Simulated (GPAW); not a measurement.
# Core-hole calculation of the Y L₃ edge in YCu (Pm-3m), part 2 of 3

What does one-electron theory with a core hole give for the Y L₃ edge of YCu (Pm-3m)?

GPAW 26.7.0; X-ray absorption from dipole matrix elements to empty bands, plane-wave PAW LDA.

So far. Step 2 (The field without a hole): The mesh shows no gap, so the system is treated as a metal and the core electron is put at the Fermi level (neutral cell). Step 3 (Spectrum without a core hole, Y atom 1): Main maxima below 30 eV (height): 3.6 eV (1.93), 6.2 eV (1.64), 10.0 eV (1.07), 19.6 eV (0.74) and 29.4 eV (0.61). At an L edge the dipole rule selects empty d (and weakly s) states on the absorber, and the strong line at the onset measures the empty part of its d band.

### 5. Spectrum with XCH, Y atom 1

The holes are 6.9 Å apart. In GPAW the data set carries the hole's charge, so charge=0 means a charged cell and charge=-1 a neutral one. The excited electron is kept in the cell, where it fills the lowest empty states and screens the hole. After the field has converged, empty bands are computed with the density fixed and the dipole matrix elements are summed.

File xas.py:

```python
import numpy as np
from ase import Atoms
from ase.parallel import parprint, paropen
from gpaw import GPAW, PW, FermiDirac, Mixer, MixerDif, setup_paths
from gpaw.test import gen
setup_paths.insert(0, '.')
gen('Y', name='fch2p', xcname='LDA', corehole=(2, 1, 1), write_xml=True)
from gpaw.mpi import world
world.barrier()

atoms = Atoms('Y8Cu8',
    cell=[[6.91623078, 0, 0],
     [0, 6.91623078, 0],
     [0, 0, 6.91623078]],
    scaled_positions=[[0, 0, 0],
     [0, 0, 0.5],
     [0, 0.5, 0],
     [0.5, 0, 0],
     [0, 0.5, 0.5],
     [0.5, 0, 0.5],
     [0.5, 0.5, 0],
     [0.5, 0.5, 0.5],
     [0.25, 0.25, 0.25],
     [0.25, 0.25, 0.75],
     [0.25, 0.75, 0.25],
     [0.75, 0.25, 0.25],
     [0.25, 0.75, 0.75],
     [0.75, 0.25, 0.75],
     [0.75, 0.75, 0.25],
     [0.75, 0.75, 0.75]],
    pbc=True)
atoms.calc = calc = GPAW(legacy_gpaw=True, mode=PW(430), xc='LDA', setups={0: 'fch2p'},
    kpts={'size': (4, 4, 4), 'gamma': True}, occupations=FermiDirac(0.1),
    charge=-1, mixer=Mixer(0.1, 5, 50), maxiter=150,
    convergence={'density': 0.0001}, txt='scf.txt')
energy = atoms.get_potential_energy() + calc.get_reference_energy()
ef = calc.get_fermi_level()
out = dict(energy=energy, fermi=ef, forces=atoms.get_forces().tolist())
parprint(f'all-electron energy {energy:.4f} eV, Fermi level {ef:.4f} eV')
ev = np.array([[calc.get_eigenvalues(k, s) for k in range(len(calc.get_ibz_k_points()))] for s in range(calc.get_number_of_spins())])
out['homo'], out['lumo'], out['counts'] = ev[ev < ef].max(), ev[ev > ef].min(), sorted(set((ev < ef).sum((0, 2)).tolist()))
out['filled'] = (ev[:, 0] < ef).sum(1).tolist()

from ase.units import Ha
from gpaw.xas import dipole_matrix_elements
nb = int(calc.get_number_of_electrons() / 2) + 239
top, nb = nb, nb + 8 + nb // 12
nscf = calc.fixed_density(kpts={'size': (4, 4, 4), 'gamma': True}, nbands=nb,
    convergence={'bands': top, 'eigenstates': 1e-5}, maxiter=60, txt='nscf.txt')
cell = atoms.cell.array
ops = [cell.T @ U.T @ np.linalg.inv(cell.T) for U in nscf.wfs.kd.symmetry.op_scc]
E = np.arange(-6, 34, 0.1)
fwhm = np.interp(E, [4, 25], [1.5, 3.5])
Y, X, zero, highest = 0, 0, 1e9, 1e9
for spin in range(nscf.get_number_of_spins()):
    wfs = nscf.wfs
    A = dipole_matrix_elements(wfs.setups[0])
    eps = np.zeros((wfs.kd.nibzkpts, nb))
    d = np.zeros((3, A.shape[1], wfs.kd.nibzkpts, nb), complex)
    for kpt in wfs.kpt_u:
        if kpt.s == spin and 0 in kpt.P_ani:
            eps[kpt.k] = kpt.eps_n * Ha
            d[:, :, kpt.k] = (kpt.weight * wfs.nspins / 2) ** 0.5 * np.inner(A, kpt.P_ani[0])
    world.sum(eps)
    world.sum(d)
    T = np.einsum('amkn,bmkn->abkn', d, d.conj()).real
    T = sum(np.einsum('ai,ijkn,bj->abkn', R, T, R) for R in ops) / len(ops)
    empty = eps > ef
    zero, highest = min(zero, eps[empty].min()), min(highest, eps[:, top - 1].min())
    lines = [(eps, T, empty)] if spin == 0 else lines + [(eps, T, empty)]
for eps, T, empty in lines:
    f = np.einsum('aakn->akn', T).reshape(3, -1)
    x = eps.ravel() - zero
    w = np.interp(x, E, fwhm) / 2.35482
    g = np.exp(-0.5 * ((E[:, None] - x) / w) ** 2) / (w * (2 * np.pi) ** 0.5)
    Y = Y + (f * empty.ravel()) @ g.T
    X = X + (f * ~empty.ravel()) @ g.T
out.update(E=E.round(2).tolist(), xas=Y.tolist(), xes=X.tolist(), zero=zero, valid=highest - zero, nk=len(eps), nb=nb)
for i in range(0, len(E), 10):
    parprint(f'{E[i]:7.2f}', *(f'{v:10.3e}' for v in Y[:, i]))
import json
with paropen('out.json', 'w') as f:
    json.dump(out, f)
```

Launch:

```
> OMP_NUM_THREADS=1 mpirun -n 4 gpaw python xas.py
```

Numbers of over 12 decimals in the logs are rounded to 6 here.

The log of the run:

```text
Input parameters:
  charge: -1
  convergence: {density: 0.0001}
  kpts: {gamma: True,
         size: (4, 4, 4)}
  maxiter: 150
  mixer: {backend: pulay,
          beta: 0.1,
          method: separate,
          nmaxold: 5,
          weight: 50}
  mode: {ecut: 430.0,
         name: pw}
  occupations: {fixmagmom: False,
                name: fermi-dirac,
                width: 0.1}
  setups: {0: fch2p}

Initialize ...

[... PAW data sets ...]

Reference energy: -1093406.579598  # eV

Spin-paired calculation

[... convergence settings ...]
Symmetries present (total): 48
  [... symmetry matrices ...]

64 k-points: 4 x 4 x 4 Monkhorst-Pack grid + [1/8,1/8,1/8]
10 k-points in the irreducible part of the Brillouin zone
       k-points in crystal coordinates                weights
   0:     0.00000000    0.00000000    0.00000000          1/64
   1:     0.25000000    0.00000000    0.00000000          6/64
   2:     0.25000000    0.25000000    0.00000000         12/64
   3:     0.25000000    0.25000000    0.25000000          8/64
   4:     0.50000000    0.00000000    0.00000000          3/64
   5:     0.50000000    0.25000000    0.00000000         12/64
   6:     0.50000000    0.25000000    0.25000000         12/64
   7:     0.50000000    0.50000000    0.00000000          3/64
   8:     0.50000000    0.50000000    0.25000000          6/64
   9:     0.50000000    0.50000000    0.50000000          1/64

Wave functions: Plane wave expansion
  Cutoff energy: 430.000 eV
  Number of coefficients (min, max): 6666, 6728
  Pulay-stress correction: 0.000000 eV/Ang^3 (de/decut=0.000000)
  Using FFTW library
  Wavefunction extrapolation:
    Improved wavefunction reuse through dual PAW basis

Occupation numbers: Fermi-Dirac:
  width: 0.1000  # eV

Eigensolver
   Davidson(niter=2)

Densities:
  Coarse grid: 35*35*35 grid
  Fine grid: 70*70*70 grid
  Total Charge: 0.000000

Density mixing:
  Method: separate
  Backend: pulay
  Linear mixing parameter: 0.1
  old densities: 5
  Width of damping distribution: 1.1
  Damping of long wavelength oscillations: 50

[... Hamiltonian set-up ...]
Number of atoms: 16
Number of atomic orbitals: 176
Number of bands in calculation: 111
Number of valence electrons: 177
Bands to converge: occupied

... initialized

Initializing position-dependent things.

Density initialized from atomic densities
Creating initial wave functions:
  111 bands from LCAO basis set

Positions:
   0 Y      0.000000    0.000000    0.000000    ( 0.0000,  0.0000,  0.0000)
   1 Y      0.000000    0.000000    3.458115    ( 0.0000,  0.0000,  0.0000)
   2 Y      0.000000    3.458115    0.000000    ( 0.0000,  0.0000,  0.0000)
   3 Y      3.458115    0.000000    0.000000    ( 0.0000,  0.0000,  0.0000)
   4 Y      0.000000    3.458115    3.458115    ( 0.0000,  0.0000,  0.0000)
   5 Y      3.458115    0.000000    3.458115    ( 0.0000,  0.0000,  0.0000)
   6 Y      3.458115    3.458115    0.000000    ( 0.0000,  0.0000,  0.0000)
[...]
13 Cu     5.187173    1.729058    5.187173    ( 0.0000,  0.0000,  0.0000)
  14 Cu     5.187173    5.187173    1.729058    ( 0.0000,  0.0000,  0.0000)
  15 Cu     5.187173    5.187173    5.187173    ( 0.0000,  0.0000,  0.0000)

Unit cell:
           periodic     x           y           z      points  spacing
  1. axis:    yes    6.916231    0.000000    0.000000    35     0.1976
  2. axis:    yes    0.000000    6.916231    0.000000    35     0.1976
  3. axis:    yes    0.000000    0.000000    6.916231    35     0.1976

  Lengths:   6.916231   6.916231   6.916231
  Angles:   90.000000  90.000000  90.000000

Effective grid spacing dv^(1/3) = 0.1976

iter:   1  -127.134936
iter:   2   -94.970261   -0.02  -1.06
iter:   3   -93.970624   -0.95  -1.40
iter:   4   -93.130761   -1.58  -1.50
iter:   5   -92.651360   -0.96  -1.60
iter:   6   -92.452034   -2.12  -1.89
iter:   7   -92.517958   -1.64  -2.17
iter:   8   -92.437045c  -2.83  -2.17
iter:   9   -92.503898c  -2.38  -2.19
iter:  10   -92.351712   -2.34  -2.42
iter:  11   -92.367009   -3.92  -2.71
iter:  12   -92.346659c  -2.86  -2.71
iter:  13   -92.345234c  -3.57  -2.86
iter:  14   -92.343817c  -3.76  -3.01
iter:  15   -92.343932c  -4.15  -3.27
iter:  16   -92.343614c  -5.19  -3.44
[...]
iter:  20   -92.343364c  -6.06  -3.96
iter:  21   -92.343368c  -7.28  -3.97
iter:  22   -92.343414c  -6.37  -3.97
iter:  23   -92.343447c  -6.22  -4.14c
iter:  24   -92.343465c  -6.43  -4.33c
iter:  25   -92.343463c  -7.47c -4.42c

Converged after 25 iterations.

Dipole moment: (-0.000000, 0.000000, 0.000000) |e|*Ang

Energy contributions relative to reference atoms: (reference = -1093406.579598)

Kinetic:       -122.343813
Potential:      +96.824938
External:        +0.000000
XC:             -66.012411
Entropy (-ST):   -0.465425
Local:           -0.579464
SIC:             +0.000000
--------------------------
Free energy:    -92.576175
Extrapolated:   -92.343463

Showing only first 2 kpts
 Kpt  Band  Eigenvalues  Occupancy
  0    86      7.27674    1.09273
  0    87      7.56629    0.12483
  0    88      7.68535    0.03968
  0    89      7.68535    0.03968

  1    86      6.84401    1.97831
  1    87      7.35150    0.72633
  1    88      7.35150    0.72633
[...]
Fermi level: 7.29534

No gap
No difference between direct/indirect transitions

Forces in eV/Ang:
  0 Y    -0.00000   -0.00000   -0.00000
  1 Y     0.00000    0.00000   -0.00000
  2 Y     0.00000   -0.00000    0.00000
  3 Y    -0.00000    0.00000    0.00000
  4 Y    -0.00000    0.00000    0.00000
  5 Y     0.00000   -0.00000    0.00000
  6 Y     0.00000    0.00000   -0.00000
[...]
13 Cu    0.14680   -0.14680    0.14680
 14 Cu    0.14680    0.14680   -0.14680
 15 Cu    0.14680    0.14680    0.14680
Scalar-relativistic atomic LDA calculation for Y (Yttrium, Z=39)
Core hole in 2p state (2p occupation: 5.0)
750 radial gridpoints.
|------------------------------------------------|
|------------------------------------------------|
[... the atom generator's iteration count ...]

Energy contributions:
-------------------------
Kinetic:    +3390.169410
XC:          -101.586326
Potential:  -6591.707672
-------------------------
Total:      -3303.124588

state      eigenvalue         ekin         rmax
-----------------------------------------------
1s^2.0 :  -624.020649   785.933785        0.025
2s^2.0 :   -88.104979   159.718374        0.140
2p^5.0 :   -79.278025   154.656858        0.112
3s^2.0 :   -14.821145    41.563665        0.416
3p^6.0 :   -11.851076    38.628153        0.408
3d^10.0:    -6.902769    34.281661        0.347
4s^2.0 :    -2.317952     8.978980        1.088
4p^6.0 :    -1.537864     7.230238        1.182
4d^1.0 :    -0.465087     3.600285        1.531
5s^2.0 :    -0.408502     1.464135        2.930
5p^0.0 :    -0.262947     1.007025        3.543
-----------------------------------------------
(units: Bohr and Hartree)

Generating PAW setup
Kinetic energy of the core from tauc = 3378.447297
Cutoffs:
rc(s)=2.510
rc(p)=2.490
rc(d)=2.430
rc(vbar)=2.450
rc(comp)=2.410
rc(nct)=2.510

Kinetic energy of the core states: 3322.301470
Charge: 1.0
Core electrons: 27.0
Valence electrons: 11.0
Pseudo-core charge: 0.001449
Shape function alpha=1.722
Pseudo-electron charge 6.524097
state    eigenvalue         norm
--------------------------------
4s(2) :    -2.317952     0.579399
5s(2) :    -0.408502     0.963008
4p(6) :    -1.537864     0.451215
5p(0) :    -0.262947     0.957472
4d(1) :    -0.465087     0.730544
*d    :     0.534913
--------------------------------

Diagonalizing with gridspacing h=0.050

state   all-electron     PAW
-------------------------------
4s:      -2.317952    -2.318410
4p:      -1.537864    -1.538528
4d:      -0.465087    -0.465594
*f:                   -0.036509
-------------------------------
all-electron energy -1093498.9231 eV, Fermi level 7.2953 eV
[...]
31.00  1.097e-05  1.097e-05  1.097e-05
  32.00  1.102e-05  1.102e-05  1.102e-05
  33.00  1.169e-05  1.169e-05  1.169e-05
```

The job ended after 11 min (4 MPI ranks of Arm Neoverse N1, shared host; peak memory 0.51 GiB; 45 min of CPU time).

The Y L₃ spectrum, Y atom 1, excited-electron core hole (neutral cell) (energy from the lowest empty level; intensity scaled to a mean of 1 over the first 20 eV):

| E (eV) | intensity |
| --- | --- |
| -2.00 | 0.00 |
| -1.25 | 0.11 |
| -0.50 | 0.80 |
| 0.25 | 1.85 |
| 1.00 | 2.42 |
| 1.75 | 2.67 |
| 2.50 | 2.23 |
| 3.25 | 1.77 |
| 4.00 | 1.27 |
| 4.75 | 1.20 |
| 5.50 | 1.39 |
| 6.25 | 1.16 |
| 7.00 | 0.88 |
| 7.75 | 0.77 |
| 8.50 | 0.80 |
| 9.25 | 0.87 |
| 10.00 | 0.85 |
| 10.75 | 0.71 |
| 11.50 | 0.58 |
| 12.25 | 0.50 |
| 13.00 | 0.43 |
| 13.75 | 0.38 |
| 14.50 | 0.39 |
| 15.25 | 0.44 |
| 16.00 | 0.48 |
| 16.75 | 0.52 |
| 17.50 | 0.57 |
| 18.25 | 0.63 |
| 19.00 | 0.67 |
| 19.75 | 0.65 |
| 20.50 | 0.60 |
| 21.25 | 0.54 |
| 22.00 | 0.51 |
| 22.75 | 0.51 |
| 23.50 | 0.51 |
| 24.25 | 0.52 |
| 25.00 | 0.54 |
| 25.75 | 0.55 |
| 26.50 | 0.55 |
| 27.25 | 0.55 |
| 28.00 | 0.56 |
| 28.75 | 0.56 |
| 29.50 | 0.55 |
| 30.25 | 0.54 |
| 31.00 | 0.52 |
| 31.75 | 0.52 |

Main maxima below 30 eV (height): 1.6 eV (2.68), 5.4 eV (1.39), 9.6 eV (0.88) and 19.2 eV (0.67). 

### 6. Spectrum with FCH, Y atom 1

The holes are 6.9 Å apart. In GPAW the data set carries the hole's charge, so charge=0 means a charged cell and charge=-1 a neutral one. The excited electron is left out and a uniform background balances the charge. After the field has converged, empty bands are computed with the density fixed and the dipole matrix elements are summed.

Changed against the first core-hole run: core hole to FCH.

xas.py, as its differences from that of step 5:

```diff
@@ -33,3 +33,3 @@
     kpts={'size': (4, 4, 4), 'gamma': True}, occupations=FermiDirac(0.1),
-    charge=-1, mixer=Mixer(0.1, 5, 50), maxiter=150,
+    charge=0, mixer=Mixer(0.1, 5, 50), maxiter=150,
     convergence={'density': 0.0001}, txt='scf.txt')
```

The log of the run:

```text
Input parameters:
  convergence: {density: 0.0001}
  kpts: {gamma: True,
         size: (4, 4, 4)}
  maxiter: 150
  mixer: {backend: pulay,
          beta: 0.1,
          method: separate,
          nmaxold: 5,
          weight: 50}
  mode: {ecut: 430.0,
         name: pw}
  occupations: {fixmagmom: False,
                name: fermi-dirac,
                width: 0.1}
  setups: {0: fch2p}

Initialize ...

[...]
*d    :     0.534913
--------------------------------

Diagonalizing with gridspacing h=0.050

state   all-electron     PAW
-------------------------------
4s:      -2.317952    -2.318410
4p:      -1.537864    -1.538528
4d:      -0.465087    -0.465594
*f:                   -0.036509
-------------------------------
all-electron energy -1093506.2275 eV, Fermi level 7.2386 eV
[...]
32.00  1.099e-05  1.099e-05  1.099e-05
  33.00  1.162e-05  1.162e-05  1.162e-05
[key lines of the parts left out:]
Converged after 26 iterations.
Dipole moment: (-0.000000, -0.000000, -0.000000) |e|*Ang
Free energy:    -99.844698
Fermi level: 7.23864
```

It took 11 min on 4 MPI ranks; peak memory 0.52 GiB.

| E (eV) | first run | this run |
| --- | --- | --- |
| -2.0 | 0.00 | 0.00 |
| -1.0 | 0.24 | 0.26 |
| 0.0 | 1.55 | 1.66 |
| 1.0 | 2.42 | 2.47 |
| 2.0 | 2.58 | 2.61 |
| 3.0 | 1.92 | 1.90 |
| 4.0 | 1.27 | 1.28 |
| 5.0 | 1.29 | 1.26 |
| 6.0 | 1.27 | 1.25 |
| 7.0 | 0.88 | 0.87 |
| 8.0 | 0.76 | 0.75 |
| 9.0 | 0.85 | 0.83 |
| 10.0 | 0.85 | 0.85 |
| 11.0 | 0.66 | 0.66 |
| 12.0 | 0.53 | 0.52 |
| 13.0 | 0.43 | 0.43 |
| 14.0 | 0.38 | 0.37 |
| 15.0 | 0.42 | 0.42 |
| 16.0 | 0.48 | 0.48 |
| 17.0 | 0.54 | 0.53 |
| 18.0 | 0.61 | 0.61 |
| 19.0 | 0.67 | 0.66 |
| 20.0 | 0.64 | 0.64 |
| 21.0 | 0.56 | 0.56 |
| 22.0 | 0.51 | 0.51 |
| 23.0 | 0.51 | 0.51 |
| 24.0 | 0.52 | 0.52 |
| 25.0 | 0.54 | 0.53 |
| 26.0 | 0.55 | 0.55 |
| 27.0 | 0.55 | 0.55 |
| 28.0 | 0.56 | 0.55 |
| 29.0 | 0.56 | 0.56 |
| 30.0 | 0.54 | 0.54 |
| 31.0 | 0.52 | 0.52 |
| 32.0 | 0.52 | 0.52 |

Against the first run the r.m.s. difference is 2 %. The highest intensity below 24 eV stays at 1.6 eV.

The photon energy of the zero moves by -0.04 eV.

### 7. Supercell without a hole, the energy reference

The cell and mesh change for the next run, so it gets a reference energy of its own.

File scf.py:

```python
import numpy as np
from ase import Atoms
from ase.parallel import parprint, paropen
from gpaw import GPAW, PW, FermiDirac, Mixer, MixerDif, setup_paths
from gpaw.test import gen
setup_paths.insert(0, '.')
gen('Y', name='nch2p', xcname='LDA', corehole=(2, 1, 0), write_xml=True)
from gpaw.mpi import world
world.barrier()

atoms = Atoms('Y2Cu2',
    cell=[[3.45811539, 0, 3.45811539],
     [0, 3.45811539, 3.45811539],
     [0, -3.45811539, 3.45811539]],
    scaled_positions=[[0, 0, 0],
     [0, 0.5, 0.5],
     [0.5, 0.25, 0.75],
     [0.5, 0.75, 0.25]],
    pbc=True)
atoms.calc = calc = GPAW(legacy_gpaw=True, mode=PW(430), xc='LDA', setups={0: 'nch2p'},
    kpts={'size': (7, 7, 7), 'gamma': True}, occupations=FermiDirac(0.1),
    charge=0, mixer=Mixer(0.1, 5, 50), maxiter=150,
    convergence={'density': 0.0001}, txt='scf.txt')
energy = atoms.get_potential_energy() + calc.get_reference_energy()
ef = calc.get_fermi_level()
out = dict(energy=energy, fermi=ef, forces=atoms.get_forces().tolist())
parprint(f'all-electron energy {energy:.4f} eV, Fermi level {ef:.4f} eV')
ev = np.array([[calc.get_eigenvalues(k, s) for k in range(len(calc.get_ibz_k_points()))] for s in range(calc.get_number_of_spins())])
out['homo'], out['lumo'], out['counts'] = ev[ev < ef].max(), ev[ev > ef].min(), sorted(set((ev < ef).sum((0, 2)).tolist()))
out['filled'] = (ev[:, 0] < ef).sum(1).tolist()
import json
with paropen('out.json', 'w') as f:
    json.dump(out, f)
```

Launch:

```
> OMP_NUM_THREADS=1 mpirun -n 4 gpaw python scf.py
```

The log of the run:

```text
Input parameters:
  convergence: {density: 0.0001}
  kpts: {gamma: True,
         size: (7, 7, 7)}
  maxiter: 150
  mixer: {backend: pulay,
          beta: 0.1,
          method: separate,
          nmaxold: 5,
          weight: 50}
  mode: {ecut: 430.0,
         name: pw}
  occupations: {fixmagmom: False,
                name: fermi-dirac,
                width: 0.1}
  setups: {0: nch2p}

Initialize ...

[...]
5s(2) :    -0.155371     0.971849
4p(6) :    -1.027192     0.548140
5p(0) :    -0.054980     0.976393
4d(1) :    -0.097195     0.865310
*d    :     0.902805
--------------------------------

Diagonalizing with gridspacing h=0.050

state   all-electron     PAW
-------------------------------
4s:      -1.763072    -1.763529
4p:      -1.027192    -1.027856
4d:      -0.097195    -0.097523
*f:                    0.059866
-------------------------------
all-electron energy -273898.4857 eV, Fermi level 7.3142 eV
[key lines of the parts left out:]
Converged after 14 iterations.
Dipole moment: (-0.000000, 0.000000, -0.000000) |e|*Ang
Free energy:    -20.562638
Fermi level: 7.31423
```

Elapsed: 16 s, on 4 MPI ranks; peak memory 0.2 GiB.

Reference energy: -273898.486 eV with the cores included.

(Part 2 of 3 ends here.)

[Banner, clock and machine lines of the logs are left out without a mark of their own.]

[Logs are printed without paths, hosts, clocks, repeated set-up lines and the standing remarks that a program may print on its own settings, such as how far it seeks lower states.]

[Hosts, paths, dates, database ids (printed as entryN), source tags and the programs' standing remarks are cut or masked in the printed files.]

[Lists of maxima count a maximum above −3 eV only where it reaches 4 % of the highest in the window and stands out from its surroundings by 2 % of it (1.5 % where it reaches 55 %); shoulders and weaker maxima are passed over, and of the rest the first, up to two pre-edge ones and the few strongest are named.]
